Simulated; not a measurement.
**CaVO3/CaTiO3/Rh: conductance for both polarities**

Aim: does the conductance of CaVO3/CaTiO3/Rh change when the barrier's polarity is reversed? The lower electrode is CaVO3 perovskite(001), the upper one Rh fcc(001) sqrt2 x sqrt2; the barrier is CaTiO3 perovskite(001) (TiO2 and TiO2 faces). In the first transport cell, after relaxation, the nearest pair of electrode and barrier is O–Ti at 2.34 Å, along the normal, at the lower face and Rh–O at 2.24 Å, along the normal, at the upper one. A cell of one octahedron a layer forbids their tilts. All share a net of side 3.81 Å, which strains the lower electrode by +0.0 %, the upper one by -0.5 % and the barrier by -2.1 %, against typed lattice constants near PBE's. The first steps treat the bulk electrodes alone.

Method: PBE DFT, plane waves, PAW files, in the first sound run; inputs show where later runs differ.

The structure was built from a prototype and need not be the compound's stable phase.

### 1. The structure

It takes space group Pm-3m (No. 221, cubic). Conventional cell: a = 3.810 Å, b = 3.810 Å, c = 3.810 Å, α = 90.00°, β = 90.00°, γ = 90.00°. O has 2 V at 1.91 Å and 4 Ca at 2.69 Å nearest. Nearest to Ca lie 12 O at 2.69 Å. Nearest to V lie 6 O at 1.91 Å. Farther neighbours and most contacts between anions are not listed.

### 2. The strained electrode, 5 atoms, electrode CaVO3 perovskite(001)

The electrode is held to the junction's net and relaxed along the normal; its spacing is used for the ideal lead layers.

File input.yaml:

```yaml
crystal:
  lattice:
    - [3.81, 0.0, 0.0]
    - [0.0, 3.81, 0.0]
    - [0.0, 0.0, 3.81]
  atoms:
    - { symbol: O, position: [0.5, 0.5, 0.0] }
    - { symbol: Ca, position: [0.0, 0.0, 0.0] }
    - { symbol: O, position: [0.5, 0.0, 0.5] }
    - { symbol: O, position: [0.0, 0.5, 0.5] }
    - { symbol: V, position: [0.5, 0.5, 0.5] }
kpoints:
  mp_grid: { grid: [10, 10, 8] }
scf:
  occupations: { method: fermi_dirac, width: 0.1 }
  max_iter: 150
hamiltonian:
  xc: pbe
relax:
  f_tol: 0.01
  max_steps: 40
  cell: { fix: [a, b, angles] }
```

Started as:

```
> dft run input.yaml --threads 8 --pin off --max-ram 40960MiB --backend cuda --events-out ev --progress --plain --runs-dir out
```

Numbers of over 12 decimals in the logs are rounded to 6 here.

Output:

```text
Warning: crystal.symmetry: narrowed to the stabiliser of the fixed cell quantities (relax.cell.fix) — unitary ops 48 → 16. The narrowing is safe, since a smaller group never makes results wrong: the run goes on under it, on as many k-points as the starting group would need, or more. Excluded: 32 operations that would move a fixed cell quantity at a test strain (relax.cell.fix fixes a, b, alpha, beta, gamma). The cell can leave their symmetry as it relaxes.
Engine: dft, aarch64-unknown-linux-gnu
Pseudopotentials: kind: paw
Pseudopotential: O, paw, valence charge 6, recommended cutoff 420 eV (normal), O.paw
Pseudopotential: Ca, paw, valence charge 10, recommended cutoff 420 eV (normal), Ca.paw
Pseudopotential: V, paw, valence charge 13, recommended cutoff 420 eV (normal), V.paw
Functional definition: PBE
  parameter kappa = 0.804
  parameter beta = 0.066725
  exchange = pbe_x(kappa = kappa, mu = beta*pi^2/3)
  correlation = pbe_c(beta = beta)
[...]
Crystal: 5 atoms, lattice volume = 55.306 Å³
Basis set: ecut = 420 eV, 1045 PW (Γ), exchange–correlation on 54×54×54 points (8 copies of the dense FFT grid, shifted against one another)
Bands: 26, of which v1, the nominal top of the filled ones, is band 21 counted from 1 (20 counted from 0)
Symmetry: 16 space group operations
k-points: 105 of 800
Non-local potential: O, projectors of the file, l = 0: 2, l = 1: 2, l = 2: 1
Non-local potential: Ca, projectors of the file, l = 0: 3, l = 1: 2, l = 2: 2
Non-local potential: V, projectors of the file, l = 0: 3, l = 1: 2, l = 2: 3, l = 3: 1
PAW form: soft (Blöchl's): semilocal exchange-correlation on the pseudo side does not see the compensation charge
PAW one-centre angular grid: O, 110 points (default); XC on 64 Gauss nodes
PAW one-centre angular grid: Ca, 110 points (default); XC on 64 Gauss nodes
PAW one-centre angular grid: V, 590 points (default); XC on 64 Gauss nodes
Initial density: superposition of atomic densities (neutral atoms: chi_scale 0, normalization atom), corrected by the library's trained network
Initial wavefunctions: pseudopotential atomic-orbital guess
[...]
Functional: x = pbe(κ = 0.804, μ = 0.219515), c = pbe(β = 0.066725)
SCF iter   1: F=—  HF=-6437.739249 eV  |F-HF|=—  |Δ(HF+E_count)|=         —  Δρ=3.62e-3  dr2=5.75e-3  ethr=1.77e-3  ⟨swp⟩=6.0  Hψ=12397  notcnv=0
preconditioner: auto → Kerker (q_TF=auto, 2.596 Å⁻¹)  [metal: Δε(μ)=0.015 eV  Ē_g=13.077 eV  σ=0.100 eV  W_gap=0.04  n_scr=18 (ndim 8)  ℏωp=27.8 eV  f_vac=0.002  D(μ)=1.72/eV (n_scr^D=18)]
SCF iter   2: F=—  HF=-6437.739183 eV  |F-HF|=—  |Δ(HF+E_count)|=   6.56e-5  Δρ=1.73e-3  dr2=1.38e-3  ethr=1.40e-5  ⟨swp⟩=1.6  Hψ=3829  notcnv=0
[...]
SCF iter   7: F=-6437.738196 eV  HF=-6437.738196 eV  |F-HF|=2.43e-9  |Δ(HF+E_count)|=   3.90e-9  Δρ=2.98e-6  dr2=9.79e-9  ethr=2.44e-10  ⟨swp⟩=3.8  Hψ=8000  notcnv=0
SCF 1 converged in 7 iterations: F = -6437.738196 eV  dr2 = 9.79e-9
  greatest PAW one-centre occupation: 1.000 electrons in one spin orbital (limit 2), on the V atom at site 4 (counted from 0), in its partial waves of l = 0
relax step   1: F+E_penalty+E_count = -6437.73819618 eV  Δ(F+E_penalty+E_count) = +0.000e0 eV  max|allowed force component| = 5.687e-26 eV/Å  Δτ_max = 0.0000 Å  P = -1.647 GPa  Ω = 55.306 Å³  fix = [a, b, alpha, beta, gamma]  reactions: a -1.489, b -1.489 GPa  (7 SCF iters, dr2 threshold 1.00e-7 eV, accepted)
[...]
Crystal: 5 atoms, lattice volume = 55.154 Å³
[...]
iter 1 solved again at ethr=2.52e-7 eV; its pass at ethr=3.10e-3 eV (dr2=1.03e-4 eV) is discarded
SCF iter   1: F=—  HF=-6437.741223 eV  |F-HF|=—  |Δ(HF+E_count)|=         —  Δρ=5.53e-4  dr2=1.10e-4  ethr=2.52e-7  ⟨swp⟩=2.3  Hψ=13901  notcnv=0
preconditioner: auto → Kerker (q_TF=auto, 2.597 Å⁻¹)  [metal: Δε(μ)=0.015 eV  Ē_g=13.123 eV  σ=0.100 eV  W_gap=0.04  n_scr=18 (ndim 8)  ℏωp=27.8 eV  f_vac=0.001  D(μ)=1.70/eV (n_scr^D=18)]
SCF iter   2: F=—  HF=-6437.740270 eV  |F-HF|=—  |Δ(HF+E_count)|=   9.53e-4  Δρ=2.57e-4  dr2=2.82e-5  ethr=2.52e-7  ⟨swp⟩=2.4  Hψ=3993  notcnv=0
[...]
SCF iter   6: F=-6437.740264 eV  HF=-6437.740264 eV  |F-HF|=2.68e-9  |Δ(HF+E_count)|=   4.69e-9  Δρ=3.31e-6  dr2=7.61e-9  ethr=1.74e-10  ⟨swp⟩=1.8  Hψ=8159  notcnv=0
SCF 2 converged in 6 iterations: F = -6437.740264 eV  dr2 = 7.61e-9
relax step   2: F+E_penalty+E_count = -6437.74026376 eV  Δ(F+E_penalty+E_count) = -2.068e-3 eV  max|allowed force component| = 1.013e-24 eV/Å  Δτ_max = 0.0000 Å  P = -1.128 GPa  Ω = 55.154 Å³  energy of the carried Pulay correction = +6.376e-4 eV  fix = [a, b, alpha, beta, gamma]  reactions: a -1.168, b -1.168 GPa  (6 SCF iters, dr2 threshold 5.00e-7 eV, accepted)
[...]
Crystal: 5 atoms, lattice volume = 54.981 Å³
[...]
iter 1 solved again at ethr=3.26e-7 eV; its pass at ethr=3.10e-3 eV (dr2=1.34e-4 eV) is discarded
[...]
SCF iter   6: F=-6437.741546 eV  HF=-6437.741546 eV  |F-HF|=3.58e-9  |Δ(HF+E_count)|=   4.99e-9  Δρ=3.85e-6  dr2=1.03e-8  ethr=2.41e-10  ⟨swp⟩=1.8  Hψ=8164  notcnv=0
SCF 3 converged in 6 iterations: F = -6437.741546 eV  dr2 = 1.03e-8
relax step   3: F+E_penalty+E_count = -6437.74154648 eV  Δ(F+E_penalty+E_count) = -1.283e-3 eV  max|allowed force component| = 1.168e-24 eV/Å  Δτ_max = 0.0000 Å  P = -0.520 GPa  Ω = 54.981 Å³  energy of the carried Pulay correction = +1.369e-3 eV  fix = [a, b, alpha, beta, gamma]  reactions: a -0.798, b -0.798 GPa  (6 SCF iters, dr2 threshold 5.00e-7 eV, accepted)
[...]
iter 1 solved again at ethr=7.18e-8 eV; its pass at ethr=3.10e-3 eV (dr2=2.94e-5 eV) is discarded
SCF iter   1: F=—  HF=-6437.741235 eV  |F-HF|=—  |Δ(HF+E_count)|=         —  Δρ=6.32e-5  dr2=5.15e-7  ethr=7.18e-8  ⟨swp⟩=3.0  Hψ=19473  notcnv=0
[...]
SCF iter   2: F=—  HF=-6437.740284 eV  |F-HF|=—  |Δ(HF+E_count)|=   9.51e-4  Δρ=3.42e-5  dr2=1.48e-7  ethr=1.26e-9  ⟨swp⟩=2.4  Hψ=5176  notcnv=0
SCF iter   3: F=—  HF=-6437.740284 eV  |F-HF|=—  |Δ(HF+E_count)|=   1.22e-7  Δρ=1.63e-5  dr2=3.45e-8  ethr=3.60e-10  ⟨swp⟩=2.4  Hψ=3916  notcnv=0
SCF iter   4: F=—  HF=-6437.740284 eV  |F-HF|=—  |Δ(HF+E_count)|=   4.53e-8  Δρ=3.05e-6  dr2=3.35e-9  ethr=8.42e-11  ⟨swp⟩=2.5  Hψ=4321  notcnv=0
SCF iter   5: F=—  HF=-6437.740284 eV  |F-HF|=—  |Δ(HF+E_count)|=  8.77e-10  Δρ=9.37e-7  dr2=7.50e-10  ethr=8.18e-12  ⟨swp⟩=2.0  Hψ=3657  notcnv=0
SCF iter   6: F=—  HF=-6437.740284 eV  |F-HF|=—  |Δ(HF+E_count)|=  1.27e-11  Δρ=3.51e-7  dr2=7.92e-11  ethr=1.83e-12  ⟨swp⟩=2.1  Hψ=3480  notcnv=0
SCF iter   7: F=-6437.740284 eV  HF=-6437.740284 eV  |F-HF|=0.00e0  |Δ(HF+E_count)|=  3.64e-12  Δρ=7.48e-8  dr2=4.72e-12  ethr=1.00e-12  ⟨swp⟩=4.2  Hψ=9687  notcnv=0
SCF 4 converged in 7 iterations: F = -6437.740284 eV  dr2 = 4.72e-12
relax step   4: F+E_penalty+E_count = -6437.74028374 eV  Δ(F+E_penalty+E_count) = +1.263e-3 eV  max|allowed force component| = 6.898e-28 eV/Å  Δτ_max = 0.0000 Å  P = -0.563 GPa  Ω = 54.981 Å³  fix = [a, b, alpha, beta, gamma]  reactions: a -0.824, b -0.824 GPa  stress off target by 4.30e-2 GPa on what of the cell is left free  SCF on the basis re-selected at this cell (its energy is not comparable with the rows above)  (7 SCF iters)
basis re-selected at this cell: Δ(F+E_penalty+E_count) = +1.263e-3 eV, ΔP = -0.043 GPa vs the last step (what re-selecting the basis moved, of the pressure what is left beyond the Pulay correction that the steps carried, after the strain that the cell walked since its last selection, with what the two solves' SCF thresholds leave and, on support functions, any second-order correction that the steps lacked; it is no m [...]
SCF converged after 7 iterations
Free energy (F): -6437.740284 eV
Harris-Foulkes:  -6437.740284 eV  (|F-HF|=0.00e0)
Internal energy: -6437.685923 eV  (E = F + TS)
E sigma→0 (E₀):  -6437.713104 eV
Entropy (-TS):   -0.054360 eV (-10.872 meV/atom)
Fermi energy:    11.849981 eV
--- Per-component energies (eV) ---
  E_band       = -300.300814
  E_kinetic    = 1141.537498
  E_local      = -2711.518562  (includes V_loc(G=0)·N_el)
  E_nonlocal   = 156.249410
  E_hartree    = 1049.622443
  E_xc         = -491.420623
  E_vxc        = -622.257923  (∫ρ·V_xc dr)
  E_paw        = -2441.740822  (= ΣΔE_a)
  E_vpaw       = -363.563782  (= ΣTr[D̂ρ^β])
  E_aug_tail   = 0.007674  (compensation charges beyond the density's cutoff)
  E_ewald      = -3140.422941
  E_smearing   = -0.054360  (= −TS)
  E_closure    = 0.000000  (closes the sum)
  Σ components = -6437.740284   (vs F -6437.740284, Δ=0.00e0)
--- Forces (eV/Å), atoms counted from 1 ---
  atom   1  O      0.00000000     0.00000000     0.00000000
  atom   2  Ca     0.00000000     0.00000000     0.00000000
  atom   3  O     -0.00000000    -0.00000000     0.00000000
  atom   4  O     -0.00000000     0.00000000     0.00000000
  atom   5  V     -0.00000000     0.00000000     0.00000000
  max |Σ_I F_I| component: 5.90e-28 eV/Å
--- Stress (GPa, compression-positive) ---
       -0.823630       0.000000       0.000000
        0.000000      -0.823630       0.000000
        0.000000       0.000000      -0.043028
  P = ⅓ Tr σ = -0.5634 GPa (-5.634 kbar)
--- Band table (eV; the first three rows and the last of 105) ---
  k-point 0: bands = [... 17 lower, 9.2508, 9.2558, 9.2558, 10.8681, 10.8681, 10.8701, 13.1989, 13.2292, ... 1 higher]
  k-point 1: bands = [... 17 lower, 8.7194, 9.1423, 9.1423, 10.8893, 11.2833, 11.2833, 13.2053, 13.7456, ... 1 higher]
  k-point 2: bands = [... 17 lower, 8.0837, 9.0215, 9.0215, 10.9367, 12.0378, 12.0378, 13.2157, 14.6499, ... 1 higher]
  k-point 104: bands = [... 17 lower, 9.7605, 9.7618, 9.7618, 13.3773, 13.3978, 13.3978, 15.7618, 15.7849, ... 1 higher]
--- Relaxed structure (3 steps of the walk, 3 accepted, 1 SCFs on fresh bases) ---
  F+E_penalty+E_count = -6437.74028374 eV   max|allowed force component| = 6.898e-28 eV/Å   (the final SCF, on the basis selected at the relaxed cell)
  cell:  # Å, volume = 54.9807 Å³
    - [3.81, 0.0, 0.0]
    - [0.0, 3.81, 0.0]
    - [0.0, 0.0, 3.787565]
  atoms:
    - { symbol: O, position: [0.5, 0.5, 0.0] }
    - { symbol: Ca, position: [0, 0, 0.0] }
    - { symbol: O, position: [0.5, 0, 0.500000] }
    - { symbol: O, position: [0, 0.5, 0.500000] }
    - { symbol: V, position: [0.5, 0.5, 0.500000] }
```

It took 2.5 s on 1 × NVIDIA GB200 with 8 threads of Arm Neoverse V2, shared host; peak memory 1.1 GiB; 5.6 s of CPU time.

This run has no spin polarisation although its electron count is odd.

Relaxation path:

```
step  energy less that of the first step (eV)  largest force component (eV/Å)  pressure (GPa)  volume (Å³)
   1                                   0.0000                          0.0000           -1.65        55.31
   2                                  -0.0021                          0.0000           -1.13        55.15
   3                                  -0.0033                          0.0000           -0.52        54.98
  4*                                  -0.0021                          0.0000           -0.56        54.98
```

Relaxation steps marked * repeat the geometry before them on a plane-wave basis chosen anew for their cell, so energy and pressure can jump there.

```
     cell as run  before  after  change
           a (Å)   3.810  3.810  +0.0 %
           b (Å)   3.810  3.810  +0.0 %
           c (Å)   3.810  3.788  -0.6 %
volume (Å³/atom)   11.06  11.00  -0.6 %
```

Final coordinates:

```xyz
5
Lattice="3.8100 0.0000 0.0000 0.0000 3.8100 0.0000 0.0000 0.0000 3.7876" Properties=species:S:1:pos:R:3 pbc="T T T"
O     1.9050    1.9050    0.0000
Ca    0.0000    0.0000    0.0000
O     1.9050    0.0000    1.8938
O     0.0000    1.9050    1.8938
V     1.9050    1.9050    1.8938
```

This step gave:

* free energy: -6437.7403 eV
* Fermi energy: 11.85 eV
* pressure: -0.5634 GPa

### 3. Layer spacing of the electrode, 4 atoms, electrode Rh fcc(001) sqrt2 x sqrt2

System of this step: Rh. Symmetry: I4/mmm, No. 139, tetragonal system. The conventional cell has a = 2.694 Å, b = 2.694 Å, c = 3.844 Å, α = 90.00°, β = 90.00°, γ = 90.00°. Rh has 12 Rh at 2.69 to 2.71 Å nearest.

The electrode is held to the junction's net and relaxed along the normal; its spacing is used for the ideal lead layers.

input.yaml, the sections that differ from step 2:

```yaml
crystal:
  lattice:
    - [3.81, 0.0, 0.0]
    - [0.0, 3.81, 0.0]
    - [0.0, 0.0, 3.844]
  atoms:
    - { symbol: Rh, position: [0.0, 0.0, 0.0] }
    - { symbol: Rh, position: [0.5, 0.5, 0.0] }
    - { symbol: Rh, position: [0.5, 0.0, 0.5] }
    - { symbol: Rh, position: [0.0, 0.5, 0.5] }
# kpoints, scf, hamiltonian, relax: as in step 2
```

Output:

```text
[...]
Crystal: 4 atoms, lattice volume = 55.800 Å³
Basis set: ecut = 420 eV, 1061 PW (Γ), exchange–correlation on 54×54×54 points (8 copies of the dense FFT grid, shifted against one another)
Bands: 41, of which v1, the nominal top of the filled ones, is band 34 counted from 1 (33 counted from 0)
Symmetry: 64 space group operations
[...]
k-points: 105 of 800
[...]
SCF iter   1: F=—  HF=-25611.639135 eV  |F-HF|=—  |Δ(HF+E_count)|=         —  Δρ=2.95e-3  dr2=1.70e-3  ethr=1.77e-3  ⟨swp⟩=5.0  Hψ=14055  notcnv=0
[...]
SCF iter   2: F=—  HF=-25611.642178 eV  |F-HF|=—  |Δ(HF+E_count)|=   3.04e-3  Δρ=1.57e-3  dr2=3.79e-4  ethr=2.51e-6  ⟨swp⟩=2.9  Hψ=9401  notcnv=0
[...]
SCF iter   6: F=-25611.642535 eV  HF=-25611.642535 eV  |F-HF|=1.46e-10  |Δ(HF+E_count)|=   1.85e-8  Δρ=2.43e-6  dr2=2.02e-9  ethr=8.83e-11  ⟨swp⟩=2.0  Hψ=12679  notcnv=0
SCF 1 converged in 6 iterations: F = -25611.642535 eV  dr2 = 2.02e-9
[...]
relax step   1: F+E_penalty+E_count = -25611.64253510 eV  Δ(F+E_penalty+E_count) = +0.000e0 eV  max|allowed force component| = 6.422e-26 eV/Å  Δτ_max = 0.0000 Å  P = +2.172 GPa  Ω = 55.800 Å³  fix = [a, b, alpha, beta, gamma]  reactions: a +2.832, b +2.832 GPa  (6 SCF iters, dr2 threshold 1.00e-7 eV, accepted)
[...]
Crystal: 4 atoms, lattice volume = 55.997 Å³
Basis set: ecut = 420 eV, 1069 PW (Γ), exchange–correlation on 54×54×54 points (8 copies of the dense FFT grid, shifted against one another)
[...]
SCF iter   2: F=—  HF=-25611.642548 eV  |F-HF|=—  |Δ(HF+E_count)|=   1.25e-5  Δρ=2.34e-4  dr2=1.84e-5  ethr=1.10e-7  ⟨swp⟩=2.0  Hψ=6059  notcnv=0
[...]
SCF iter   6: F=-25611.642546 eV  HF=-25611.642546 eV  |F-HF|=7.28e-12  |Δ(HF+E_count)|=  2.51e-10  Δρ=6.47e-7  dr2=1.24e-10  ethr=2.33e-12  ⟨swp⟩=1.0  Hψ=10676  notcnv=0
SCF 2 converged in 6 iterations: F = -25611.642546 eV  dr2 = 1.24e-10
relax step   2: F+E_penalty+E_count = -25611.64254649 eV  Δ(F+E_penalty+E_count) = -1.139e-5 eV  max|allowed force component| = 6.220e-26 eV/Å  Δτ_max = 0.0000 Å  P = +1.253 GPa  Ω = 55.997 Å³  energy of the carried Pulay correction = -1.370e-4 eV  fix = [a, b, alpha, beta, gamma]  reactions: a +2.183, b +2.183 GPa  (6 SCF iters, dr2 threshold 4.00e-7 eV, accepted)
[...]
Crystal: 4 atoms, lattice volume = 55.915 Å³
[...]
SCF iter   6: F=-25611.642760 eV  HF=-25611.642760 eV  |F-HF|=7.28e-12  |Δ(HF+E_count)|=  2.91e-11  Δρ=2.57e-7  dr2=2.02e-11  ethr=1.00e-12  ⟨swp⟩=1.0  Hψ=10197  notcnv=0
SCF 3 converged in 6 iterations: F = -25611.642760 eV  dr2 = 2.02e-11
relax step   3: F+E_penalty+E_count = -25611.64275963 eV  Δ(F+E_penalty+E_count) = -2.131e-4 eV  max|allowed force component| = 4.998e-27 eV/Å  Δτ_max = 0.0000 Å  P = +1.632 GPa  Ω = 55.915 Å³  energy of the carried Pulay correction = -8.014e-5 eV  fix = [a, b, alpha, beta, gamma]  reactions: a +2.450, b +2.450 GPa  (6 SCF iters, dr2 threshold 4.00e-7 eV, accepted)
[...]
SCF iter   8: F=-25611.642831 eV  HF=-25611.642831 eV  |F-HF|=1.46e-11  |Δ(HF+E_count)|=  7.28e-12  Δρ=1.09e-9  dr2=3.64e-16  ethr=1.00e-12  ⟨swp⟩=1.3  Hψ=9092  notcnv=0
SCF 4 converged in 8 iterations: F = -25611.642831 eV  dr2 = 3.64e-16
relax step   4: F+E_penalty+E_count = -25611.64283149 eV  Δ(F+E_penalty+E_count) = -7.186e-5 eV  max|allowed force component| = 5.325e-28 eV/Å  Δτ_max = 0.0000 Å  P = +1.631 GPa  Ω = 55.915 Å³  fix = [a, b, alpha, beta, gamma]  reactions: a +2.449, b +2.449 GPa  stress off target by 4.38e-3 GPa on what of the cell is left free  SCF on the basis re-selected at this cell (its energy is not comparable with the rows above)  (8 SCF iters)
basis re-selected at this cell: Δ(F+E_penalty+E_count) = -7.186e-5 eV, ΔP = -0.000 GPa vs the last step (what re-selecting the basis moved, of the pressure what is left beyond the Pulay correction that the steps carried, after the strain that the cell walked since its last selection, with what the two solves' SCF thresholds leave and, on support functions, any second-order correction that the steps lacked; it is no m [...]
SCF converged after 8 iterations
Free energy (F): -25611.642831 eV
[...]
Internal energy: -25611.462973 eV  (E = F + TS)
E sigma→0 (E₀):  -25611.552902 eV
Entropy (-TS):   -0.179858 eV (-44.965 meV/atom)
Fermi energy:    21.915089 eV
[...]
--- Stress (GPa, compression-positive) ---
        2.449400       0.000000       0.000000
        0.000000       2.449400       0.000000
        0.000000       0.000000      -0.004381
  P = ⅓ Tr σ = 1.6315 GPa (16.315 kbar)
--- Band table (eV; the first three rows and the last of 105) ---
  k-point 0: bands = [... 30 lower, 22.4533, 22.8348, 22.8348, 22.8759, 22.8759, 22.9372, 22.9372, 25.0094, ... 3 higher]
  k-point 1: bands = [... 30 lower, 22.2351, 22.2351, 22.3928, 22.6445, 22.6445, 22.9377, 22.9377, 24.2151, ... 3 higher]
  k-point 2: bands = [... 30 lower, 21.6907, 21.6907, 22.0505, 22.0505, 22.2238, 22.5534, 22.9387, 22.9387, ... 3 higher]
  k-point 104: bands = [... 30 lower, 22.4477, 22.4477, 22.5053, 22.5053, 22.5053, 22.5053, 22.6672, 22.6672, ... 3 higher]
--- Relaxed structure (3 steps of the walk, 3 accepted, 1 SCFs on fresh bases) ---
[...]
cell:  # Å, volume = 55.9153 Å³
    - [3.81, 0, 0]
    - [0, 3.81, 0]
    - [0, 0, 3.851949]
  atoms:
    - { symbol: Rh, position: [0.0, 0, 0] }
    - { symbol: Rh, position: [0.5, 0.5, 0] }
    - { symbol: Rh, position: [0.5, 0, 0.500000] }
    - { symbol: Rh, position: [0, 0.5, 0.500000] }
```

The job ended after 2.5 s (1 × NVIDIA GB200 with 8 threads; peak memory 1.1 GiB).

Step by step:

```
step  energy less that of the first step (eV)  largest force component (eV/Å)  pressure (GPa)  volume (Å³)
   1                                   0.0000                          0.0000            2.17        55.80
   2                                   0.0000                          0.0000            1.25        56.00
   3                                  -0.0002                          0.0000            1.63        55.92
  4*                                  -0.0003                          0.0000            1.63        55.92
```

Relaxation steps marked * repeat the geometry before them on a plane-wave basis chosen anew for their cell, so energy and pressure can jump there.

The run keeps the 64 symmetry operations that it works with, so distortions that break them were not tested.

```
     cell as run  before  after  change
           a (Å)   3.810  3.810  +0.0 %
           b (Å)   3.810  3.810  +0.0 %
           c (Å)   3.844  3.852  +0.2 %
volume (Å³/atom)   13.95  13.98  +0.2 %
```

Final coordinates:

```xyz
4
Lattice="3.8100 0.0000 0.0000 0.0000 3.8100 0.0000 0.0000 0.0000 3.8519" Properties=species:S:1:pos:R:3 pbc="T T T"
Rh    0.0000    0.0000    0.0000
Rh    1.9050    1.9050    0.0000
Rh    1.9050    0.0000    1.9260
Rh    0.0000    1.9050    1.9260
```

Numbers from this step:

```yaml
free_energy: -25611.6428 eV
fermi_energy: 21.92 eV
pressure: 1.631 GPa
```

The cell grew by 0.2 % in volume.

(Part 1 of 6 ends here.)

[Logs are printed without paths, hosts, clocks, repeated set-up lines and the standing remarks that a program may print on its own settings, such as how far it seeks lower states.]

[Hosts, paths, dates, database ids (printed as entryN), source tags and the programs' standing remarks are cut or masked in the printed files.]
